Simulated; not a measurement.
# Is the response still linear at 0.3 V/Å? 1T-BiTeBr monolayer

The dipole of a slab grows in proportion to a weak field along its normal. Does the weak-field slope carry to a strong field?

**Method.** Plane waves with PAW datasets (the program's set soft_2), LDA; atoms held at their relaxed places, 18 Å of vacuum, dipole correction, cell area 15.36 Å², 12×12 k-points, smearing 0.02585 eV. Without field the slab has a gap of 1.61 eV.

```
  run  field (V/Å)  dipole (e·Å)
run 1        −0.05       0.03454
run 2         0.00       0.05819
run 3         0.05       0.08183
run 4         0.10       0.10545
run 5         0.30             ?
```

Q: Estimate the withheld value from the rows shown.

A least-squares line through the 4 rows shown has slope 0.472740 and intercept 0.058184; no row lies more than 0.00001 e·Å off it. A perfect conductor with that slope would be 180.95 × 0.47274 / 15.36 = 5.57 Å thick. At 0.30 it gives 0.472740 × 0.30 + 0.058184 = 0.20001 e·Å, beyond the rows fitted. Rounding and scatter of the rows alone allow about ±0.00003 e·Å there.

The run itself gives 0.19987 e·Å: a miss of −0.00014 e·Å. That is under 1 % of the induced dipole, so the response is still linear.

Caveats: Ions are held, so this is the electronic response. Of the series that stay linear within 1 %, this collection keeps about one in seven, and it keeps all that bend. Spin-orbit coupling is left out, which changes the bands of elements this heavy.

Measured cost of this study's runs, whether or not they are used above (BiTeBr, 3 atoms, k-mesh 12×12×1, cutoff 420 eV), all on 4 threads of Intel Xeon Platinum 8488C (Sapphire Rapids), shared host:

| run | level | runs | wall time |
| --- | --- | --- | --- |
| cell relaxation | LDA | 1 | 30 s |
| SCF, bands and DOS | LDA | 2 | 9.1 to 9.4 s each |
| SCF and bands | LDA | 4 | 5.3 to 5.8 s each |
| SCF and bands | PBE, spin-orbit | 2 | 28 s each |

[Logs are printed without paths, hosts, clocks, repeated set-up lines and the standing remarks that a program may print on its own settings, such as how far it seeks lower states.]
